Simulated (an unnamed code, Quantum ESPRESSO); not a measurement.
# Thickness dependence of 2H-MoSe2, part 2 of 8

Wanted: polarisability and band edges of 2H-MoSe2, layer by layer.

Quantum ESPRESSO 7.5; plane-wave DFT, PBEsol, GBRV ultrasoft pseudopotentials; geometry by the unnamed code with PAW datasets.

So far: Starting point; Geometry from the unnamed code, 1 layer.

## 3. Ground state, 1 layer: no field

The zero-field run is the reference. tefield and dipfield are on already, so that all runs share k-points and boundary.

Level of this step: plane-wave DFT, PBEsol, GBRV ultrasoft pseudopotentials (Quantum ESPRESSO 7.5).

File n1.f0.in:

```
&control
  prefix = 'n1.f0'
  outdir = './out'
  pseudo_dir = './pseudo'
  calculation = 'scf'
  tprnfor = .true.
  tefield = .true.
  dipfield = .true.
/
&system
  ibrav = 0
  nat = 3
  ntyp = 2
  ecutwfc = 40
  ecutrho = 200
  occupations = 'smearing'
  smearing = 'fd'
  degauss = 0.004
  edir = 3
  emaxpos = 0.97
  eopreg = 0.04
  eamp = 0.0
  nbnd = 17
/
&electrons
  conv_thr = 1e-09
  mixing_beta = 0.4
  electron_maxstep = 120
  mixing_mode = 'plain'
/
ATOMIC_SPECIES
  Se  78.9710  se_pbesol_v1.uspp.F.UPF
  Mo  95.9500  mo_pbesol_v1.uspp.F.UPF
CELL_PARAMETERS angstrom
  3.31989393978371 0.00000000000000 -0.00000000000000
  -1.65994696989186 2.87511248972270 -0.00000000000000
  -0.00000000000000 -0.00000000000000 20.53106367360000
ATOMIC_POSITIONS crystal
  Se  0.333333333333 0.666666666667 0.418712281309
  Mo  0.000000000000 -0.000000000000 0.500000000199
  Se  0.333333333333 0.666666666667 0.581287718492
K_POINTS automatic
  12 12 1 0 0 0
```

On the command line:

```sh
> OMP_NUM_THREADS=1 mpirun -n 4 pw.x -nk 4 -in n1.f0.in > n1.f0.out
```

The program printed:

```text
Program PWSCF v.7.5 starts
[citation notice left out]

     Parallel version (MPI & OpenMP), running on       4 processor cores
     Number of MPI processes:                 4
     Threads/MPI process:                     1

     MPI processes distributed on     1 nodes
[...]
Current dimensions of program PWSCF are:
     Max number of different atomic species (ntypx) = 10
     Max number of k-points (npk) =  40000
     Max angular momentum in pseudopotentials (lmaxx) =  4
     Presently no symmetry can be used with electric field

     K-points division:     npool     =       4
     Subspace diagonalization in iterative solution of the eigenvalue problem:
     a serial algorithm will be used

     G-vector sticks info
     --------------------
     sticks:   dense  smooth     PW     G-vecs:    dense   smooth      PW
     Sum         547     433    151                63133    45253    8833

     Using Slab Decomposition

     bravais-lattice index     =            0
     lattice parameter (alat)  =       6.2737  a.u.
     unit-cell volume          =    1322.4739 (a.u.)^3
     number of atoms/cell      =            3
     number of atomic types    =            2
     number of electrons       =        26.00
     number of Kohn-Sham states=           17
     kinetic-energy cutoff     =      40.0000  Ry
     charge density cutoff     =     200.0000  Ry
     scf convergence threshold =      1.0E-09
     mixing beta               =       0.4000
     number of iterations used =            8  plain     mixing
     Exchange-correlation= SLA  PW   PSX  PSC
                           (   1   4  10   8   0   0   0)

     celldm(1)=   6.273690  celldm(2)=   0.000000  celldm(3)=   0.000000
     celldm(4)=   0.000000  celldm(5)=   0.000000  celldm(6)=   0.000000

     crystal axes: (cart. coord. in units of alat)
               a(1) = (   1.000000   0.000000  -0.000000 )
               a(2) = (  -0.500000   0.866025  -0.000000 )
               a(3) = (  -0.000000  -0.000000   6.184253 )

     reciprocal axes: (cart. coord. in units 2 pi/alat)
               b(1) = (  1.000000  0.577350  0.000000 )
               b(2) = (  0.000000  1.154701  0.000000 )
               b(3) = (  0.000000  0.000000  0.161701 )

     PseudoPot. # 1 for Se read from file:
     ./pseudo/se_pbesol_v1.uspp.F.UPF
     Pseudo is Ultrasoft + core correction, Zval =  6.0
     Generated by new atomic code, or converted to UPF format
     Using radial grid of  877 points,  6 beta functions with:
                l(1) =   0
                l(2) =   0
                l(3) =   1
                l(4) =   1
                l(5) =   2
                l(6) =   2
     Q(r) pseudized with  8 coefficients,  rinner =    1.300   1.300   1.300
                                                       1.300   1.300

     PseudoPot. # 2 for Mo read from file:
     ./pseudo/mo_pbesol_v1.uspp.F.UPF
     Pseudo is Ultrasoft + core correction, Zval = 14.0
     Generated by new atomic code, or converted to UPF format
     Using radial grid of  889 points,  6 beta functions with:
                l(1) =   0
                l(2) =   0
                l(3) =   1
                l(4) =   1
                l(5) =   2
                l(6) =   2
     Q(r) pseudized with  6 coefficients,  rinner =    1.000   1.000   1.000
                                                       1.000   1.000

     atomic species   valence    mass     pseudopotential
     Se                6.00    78.97100     Se( 1.00)
     Mo               14.00    95.95000     Mo( 1.00)

     No symmetry found

   Cartesian axes

     site n.     atom                  positions (alat units)
         1        Se     tau(   1) = (  -0.0000000   0.5773503   2.5894226  )
         2        Mo     tau(   2) = (   0.0000000   0.0000000   3.0921264  )
         3        Se     tau(   3) = (  -0.0000000   0.5773503   3.5948302  )

     number of k points=    74  Fermi-Dirac smearing, width (Ry)=  0.0040
                       cart. coord. in units 2pi/alat
        k(    1) = (   0.0000000   0.0000000   0.0000000), wk =   0.0138889
        k(    2) = (   0.0000000   0.0962250   0.0000000), wk =   0.0277778
        k(    3) = (   0.0000000   0.1924501   0.0000000), wk =   0.0277778
        k(    4) = (   0.0000000   0.2886751   0.0000000), wk =   0.0277778
        k(    5) = (   0.0000000   0.3849002   0.0000000), wk =   0.0277778
        k(    6) = (   0.0000000   0.4811252   0.0000000), wk =   0.0277778
        k(    7) = (   0.0000000  -0.5773503   0.0000000), wk =   0.0138889
        k(    8) = (   0.0833333   0.0481125   0.0000000), wk =   0.0277778
        k(    9) = (   0.0833333   0.1443376   0.0000000), wk =   0.0277778
        k(   10) = (   0.0833333   0.2405626   0.0000000), wk =   0.0277778
[...]
k(   74) = (  -0.5000000  -0.8660254   0.0000000), wk =   0.0138889

     Dense  grid:    63133 G-vectors     FFT dimensions: (  30,  30, 180)

     Smooth grid:    45253 G-vectors     FFT dimensions: (  25,  25, 160)

     Initial potential from superposition of free atoms

     starting charge      25.9989, renormalised to      26.0000

     negative rho (up, down):  2.869E-03 0.000E+00

     Adding external electric field

     Computed dipole along edir(3) :
        Dipole               -0.0000 Ry au,         -0.0000 Debye
        Dipole field         -0.0000 Ry au,

        Potential amp.        0.0000 Ry
        Total length         37.2462 bohr

     Starting wfcs are   21 randomized atomic wfcs

     Self-consistent Calculation

     iteration #  1     ecut=    40.00 Ry     beta= 0.40
     Davidson diagonalization with overlap
     ethr =  1.00E-02,  avg # of iterations =  2.0

     Threshold (ethr) on eigenvalues was too large:
     Diagonalizing with lowered threshold

     Davidson diagonalization with overlap
     ethr =  7.07E-04,  avg # of iterations =  1.0

     negative rho (up, down):  2.917E-03 0.000E+00

     Adding external electric field

     Computed dipole along edir(3) :
        Dipole                0.0001 Ry au,          0.0003 Debye
        Dipole field          0.0000 Ry au,

        Potential amp.       -0.0001 Ry
        Total length         37.2462 bohr

     total energy              =    -226.03049464 Ry
     estimated scf accuracy    <       0.19814824 Ry

     iteration #  2     ecut=    40.00 Ry     beta= 0.40
[...]
negative rho (up, down):  2.911E-03 0.000E+00

[...]
Dipole                0.0001 Ry au,          0.0002 Debye
[...]
total energy              =    -226.04391364 Ry
     estimated scf accuracy    <       0.46430195 Ry

     iteration #  3     ecut=    40.00 Ry     beta= 0.40
[...]
negative rho (up, down):  2.933E-03 0.000E+00

[...]
Dipole               -0.0003 Ry au,         -0.0008 Debye
[...]
total energy              =    -226.09943247 Ry
     estimated scf accuracy    <       0.00643144 Ry

     iteration #  4     ecut=    40.00 Ry     beta= 0.40
[...]
negative rho (up, down):  2.944E-03 0.000E+00

[...]
Dipole                0.0017 Ry au,          0.0043 Debye
[...]
total energy              =    -226.10016830 Ry
     estimated scf accuracy    <       0.00138726 Ry

     iteration #  5     ecut=    40.00 Ry     beta= 0.40
[...]
negative rho (up, down):  2.952E-03 0.000E+00

[...]
Dipole               -0.0058 Ry au,         -0.0147 Debye
[...]
total energy              =    -226.10041140 Ry
     estimated scf accuracy    <       0.00065035 Ry

     iteration #  6     ecut=    40.00 Ry     beta= 0.40
[...]
negative rho (up, down):  2.957E-03 0.000E+00

[...]
Dipole                0.0004 Ry au,          0.0010 Debye
[...]
total energy              =    -226.10048938 Ry
     estimated scf accuracy    <       0.00018370 Ry

     iteration #  7     ecut=    40.00 Ry     beta= 0.40
[...]
negative rho (up, down):  2.958E-03 0.000E+00

[...]
Dipole                0.0002 Ry au,          0.0004 Debye
[...]
total energy              =    -226.10052754 Ry
     estimated scf accuracy    <       0.00001964 Ry

     iteration #  8     ecut=    40.00 Ry     beta= 0.40
[...]
negative rho (up, down):  2.959E-03 0.000E+00

[...]
Dipole               -0.0000 Ry au,         -0.0000 Debye
[...]
total energy              =    -226.10054218 Ry
     estimated scf accuracy    <       0.00000031 Ry

     iteration #  9     ecut=    40.00 Ry     beta= 0.40
[...]
negative rho (up, down):  2.960E-03 0.000E+00

[...]
Dipole                0.0000 Ry au,          0.0000 Debye
[...]
total energy              =    -226.10054267 Ry
     estimated scf accuracy    <       0.00000014 Ry

     iteration # 10     ecut=    40.00 Ry     beta= 0.40
[...]
negative rho (up, down):  2.960E-03 0.000E+00

[...]
Dipole               -0.0000 Ry au,         -0.0000 Debye
[...]
total energy              =    -226.10054269 Ry
     estimated scf accuracy    <       0.00000002 Ry

     iteration # 11     ecut=    40.00 Ry     beta= 0.40
[...]
negative rho (up, down):  2.961E-03 0.000E+00

[...]
Dipole                0.0000 Ry au,          0.0001 Debye
[...]
End of self-consistent calculation

          k = 0.0000 0.0000 0.0000 (  5683 PWs)   bands (ev):

   -61.3650 -35.5292 -35.3619 -35.3619 -14.7685 -13.7651  -5.9840  -2.7286
    -2.7286  -2.4129  -1.7506  -1.7506  -0.8467   2.2344   2.2344   2.4789
     2.4789

          k = 0.0000 0.0962 0.0000 (  5663 PWs)   bands (ev):

   -61.3636 -35.5258 -35.3783 -35.3657 -14.6760 -13.7144  -5.8689  -2.9746
    -2.7166  -2.6351  -1.9044  -1.5930  -0.8781   1.9587   2.0603   2.3360
     2.3781

          k = 0.0000 0.1925 0.0000 (  5685 PWs)   bands (ev):

   -61.3596 -35.5165 -35.4231 -35.3760 -14.4113 -13.5696  -5.5615  -3.5805
    -3.2683  -2.3732  -2.2702  -1.6053  -1.0431   1.4606   1.6901   1.9979
     2.7013

          k = 0.0000 0.2887 0.0000 (  5661 PWs)   bands (ev):

   -61.3543 -35.5038 -35.4836 -35.3900 -14.0154 -13.3547  -5.2458  -4.2453
    -3.9215  -2.6848  -2.0025  -1.9235  -1.3798   1.2275   1.6372   1.9026
     3.0247

          k = 0.0000 0.3849 0.0000 (  5653 PWs)   bands (ev):

   -61.3489 -35.5436 -35.4911 -35.4040 -13.5658 -13.1148  -5.4864  -4.5993
    -4.4284  -3.0365  -2.2358  -1.6255  -1.5846   1.3338   1.3861   2.3651
     3.2519

          k = 0.0000 0.4811 0.0000 (  5655 PWs)   bands (ev):

   -61.3449 -35.5870 -35.4818 -35.4142 -13.1874 -12.9189  -6.0041  -5.1227
    -4.3885  -3.2661  -2.4091  -1.4459  -1.3593   1.2872   1.5603   2.7580
     3.3724

[...]
the Fermi energy is     0.1248 ev

!    total energy              =    -226.10054270 Ry
     estimated scf accuracy    <          5.0E-10 Ry
     smearing contrib. (-TS)   =      -0.00000001 Ry
     internal energy E=F+TS    =    -226.10054269 Ry

     The total energy is F=E-TS. E is the sum of the following terms:
     one-electron contribution =   -1042.67444543 Ry
     hartree contribution      =     522.27049997 Ry
     xc contribution           =     -78.04660223 Ry
     ewald contribution        =     372.35000499 Ry
     electric field correction =       0.00000000 Ry

     convergence has been achieved in  11 iterations

     negative rho (up, down):  2.961E-03 0.000E+00

     Forces acting on atoms (cartesian axes, Ry/au):

     atom    1 type  1   force =     0.00000003   -0.00000013    0.01572668
     atom    2 type  2   force =    -0.00000001    0.00000023    0.00000298
     atom    3 type  1   force =    -0.00000001   -0.00000010   -0.01572966

     Total force =     0.022243     Total SCF correction =     0.000090

[...]
=------------------------------------------------------------------------------=
   JOB DONE.
=------------------------------------------------------------------------------=
```

Numbers from this step:

| Property | Result |
| --- | --- |
| free energy | -3076.2546 eV |
| Fermi energy | 0.1248 eV |
| dipole along the normal | 2.08e-5 e·Å |
| valence top, on the run's zero | -0.6005 eV |
| conduction bottom, on the run's zero | 0.8509 eV |
| gap by band count | 1.451 eV |

The run needed 11 iterations to bring the estimated error under 1e-09 Ry; the largest force on any atom, held or free, is 0.40 eV/Å.

## 4. Potential by pp.x, 1 layer

plot_num = 11 writes the bare and Hartree potential. It leaves out exchange and correlation, which fade slowly, so it flattens close to the surface.

File n1.f0.pot.in:

```
&inputpp
  prefix = 'n1.f0'
  outdir = './out'
  filplot = 'n1.f0.pot.dat'
  plot_num = 11
/
```

On the command line:

```sh
> OMP_NUM_THREADS=1 mpirun -n 4 pp.x -in n1.f0.pot.in > n1.f0.pot.out
```

The program printed:

```text
[banner, memory and clock lines left out]
Program POST-PROC v.7.5 starts

          URL

     ./out/n1.f0.save/

     IMPORTANT: XC functional enforced from input :
     Exchange-correlation= PBESOL
                           (   1   4  10   8   0   0   0)
     Any further DFT definition will be discarded
     Please, verify this is what you really want

     negative rho (up, down):  2.961E-03 0.000E+00

     Adding external electric field

     Computed dipole along edir(3) :
        Dipole                0.0000 Ry au,          0.0001 Debye
        Dipole field          0.0000 Ry au,

        Potential amp.       -0.0000 Ry
        Total length         37.2462 bohr

     Calling punch_plot, plot_num =  11

     Adding external electric field

     Computed dipole along edir(3) :
        Dipole                0.0000 Ry au,          0.0001 Debye
        Dipole field          0.0000 Ry au,

        Potential amp.       -0.0000 Ry
        Total length         37.2462 bohr

     Writing data to file  n1.f0.pot.dat
     Message from routine chdens:
     namelist plot not found or invalid, exiting
```

Read from the output:

```
slope of the potential above                                          : 4.84e-5 eV/Å
upper vacuum line continued to the top atoms, over the valence top    : 5.390 eV
slope of the potential below                                          : -3.28e-5 eV/Å
lower vacuum line continued to the bottom atoms, over the valence top : 5.390 eV
vacuum level at the upper face over the valence top of the mesh       : 5.390 eV
vacuum level at the lower face over the valence top of the mesh       : 5.390 eV
```

Electrostatic potential energy of an electron, with the sawtooth; zero at the highest filled level of the SCF mesh. Table of potential energy, planar mean by z:

z (Å), potential energy, planar mean (eV) and a bar from the least value:
```
      0.0        5.4 ##############################
      0.5        5.4 ##############################
      1.0        5.4 ##############################
      1.5        5.4 ##############################
      2.0        5.4 ##############################
      2.5        5.4 ##############################
      3.0        5.4 ##############################
      3.5        5.4 ##############################
      4.0        5.4 ##############################
      4.5        5.4 ##############################
      5.0        5.4 ##############################
      5.5        5.4 ##############################
      6.0        5.4 ##############################
      6.5        5.3 ##############################
      7.0        4.9 #############################
      7.5        3.4 ############################
      8.0       -3.6 ####################
      8.5      -15.1 #######
      9.0      -10.2 ############
      9.5       -5.6 #################
     10.0      -19.8 #
     10.5      -20.8 
     11.0       -6.1 #################
     11.5       -9.6 #############
     12.0      -15.5 ######
     12.5       -4.4 ###################
     13.0        3.2 ###########################
     13.5        4.9 #############################
     14.0        5.3 ##############################
     14.5        5.4 ##############################
     15.0        5.4 ##############################
     15.5        5.4 ##############################
     16.0        5.4 ##############################
     16.5        5.4 ##############################
     17.0        5.4 ##############################
     17.5        5.4 ##############################
     18.0        5.4 ##############################
     18.5        5.4 ##############################
     19.0        5.4 ##############################
     19.5        5.4 ##############################
     20.0        5.4 ##############################
```

## 5. Self-consistent run, 1 layer: field 0.1 V/Å

eamp is the field in Hartree atomic units (1 a.u. = 51.42 V/Å). With dipfield on, it is the field in the vacuum beside an isolated sheet. The run starts from the density of the one before.

n1.f1.in is the input of step 3 with these lines changed:

```diff
@@ -1,3 +1,3 @@
 &control
-  prefix = 'n1.f0'
+  prefix = 'n1.f1'
   outdir = './out'
@@ -21,3 +21,3 @@
   eopreg = 0.04
-  eamp = 0.0
+  eamp = 0.00194469
   nbnd = 17
@@ -29,2 +29,3 @@
   mixing_mode = 'plain'
+  startingpot = 'file'
 /
```

On the command line:

```sh
> cp -r out/n1.f0.save out/n1.f1.save
> OMP_NUM_THREADS=1 mpirun -n 4 pw.x -nk 4 -in n1.f1.in > n1.f1.out
```

The program printed:

```text
[banner, memory and clock lines left out]
Program PWSCF v.7.5 starts
[...]
number of electrons       =        26.00
     number of Kohn-Sham states=           17
     kinetic-energy cutoff     =      40.0000  Ry
     charge density cutoff     =     200.0000  Ry
[...]
number of k points=    74  Fermi-Dirac smearing, width (Ry)=  0.0040
[...]
Dense  grid:    63133 G-vectors     FFT dimensions: (  30,  30, 180)
[...]
The initial density is read from file :
[...]
negative rho (up, down):  2.961E-03 0.000E+00
[...]
Starting wfcs are   21 randomized atomic wfcs
[...]
negative rho (up, down):  2.959E-03 0.000E+00
[...]
estimated scf accuracy    <       0.01088294 Ry
[...]
negative rho (up, down):  2.960E-03 0.000E+00
[...]
estimated scf accuracy    <       0.14540609 Ry
[...]
negative rho (up, down):  2.960E-03 0.000E+00
[...]
estimated scf accuracy    <       0.00005699 Ry
[...]
negative rho (up, down):  2.960E-03 0.000E+00
[...]
estimated scf accuracy    <       0.00002589 Ry
[...]
negative rho (up, down):  2.960E-03 0.000E+00
[...]
estimated scf accuracy    <       0.00000595 Ry
[...]
negative rho (up, down):  2.960E-03 0.000E+00
[...]
estimated scf accuracy    <       0.00000044 Ry
[...]
negative rho (up, down):  2.960E-03 0.000E+00
[...]
estimated scf accuracy    <       0.00000004 Ry
[...]
negative rho (up, down):  2.960E-03 0.000E+00
[...]
estimated scf accuracy    <          6.3E-09 Ry
[...]
negative rho (up, down):  2.960E-03 0.000E+00
[...]
Computed dipole along edir(3) :
        Dipole                0.0554 Ry au,          0.1408 Debye
        Dipole field          0.0005 Ry au,
        E field amplitude [Ha a.u.]:  1.9447E-03
        Potential amp.        0.1056 Ry
        Total length         37.2462 bohr
[...]
the Fermi energy is     0.1393 ev
!    total energy              =    -226.10065069 Ry
     estimated scf accuracy    <          8.4E-10 Ry
     smearing contrib. (-TS)   =      -0.00000001 Ry
     internal energy E=F+TS    =    -226.10065068 Ry
[...]
one-electron contribution =   -1042.67368734 Ry
     hartree contribution      =     522.26980162 Ry
     xc contribution           =     -78.04658361 Ry
     ewald contribution        =     372.35000499 Ry
     electric field correction =      -0.00018634 Ry
     convergence has been achieved in   9 iterations
     negative rho (up, down):  2.960E-03 0.000E+00
[...]
Total force =     0.022240     Total SCF correction =     0.000195
[...]
```

This step gave:

- free energy: -3076.2561 eV
- Fermi energy: 0.1393 eV
- dipole along the normal: 0.02931 e·Å
- valence top, on the run's zero: -0.5860 eV
- conduction bottom, on the run's zero: 0.8654 eV

## 6. Potential by pp.x, 1 layer

File n1.f1.pot.in:

```
&inputpp
  prefix = 'n1.f1'
  outdir = './out'
  filplot = 'n1.f1.pot.dat'
  plot_num = 11
/
```

On the command line:

```sh
> OMP_NUM_THREADS=1 mpirun -n 4 pp.x -in n1.f1.pot.in > n1.f1.pot.out
```

Read from the output:

```
slope of the potential above                                          : 0.1000 eV/Å
upper vacuum line continued to the top atoms, over the valence top    : 5.280 eV
slope of the potential below                                          : 0.09996 eV/Å
lower vacuum line continued to the bottom atoms, over the valence top : 5.502 eV
```

The slope in the vacuum is 0.100 eV/Å for an applied 0.10 V/Å, as it should be.

(Part 2 of 8 ends here.)

[Logs are printed without paths, hosts, clocks, repeated set-up lines and the standing remarks that a program may print on its own settings, such as how far it seeks lower states.]

[Hosts, paths, dates, database ids (printed as entryN), source tags and the programs' standing remarks are cut or masked in the printed files.]

[Maps of the electrostatic potential energy from the unnamed code leave out the sawtooth potential of an applied field or a dipole correction, so their vacuum need not be flat; planar profiles and work functions include it.]
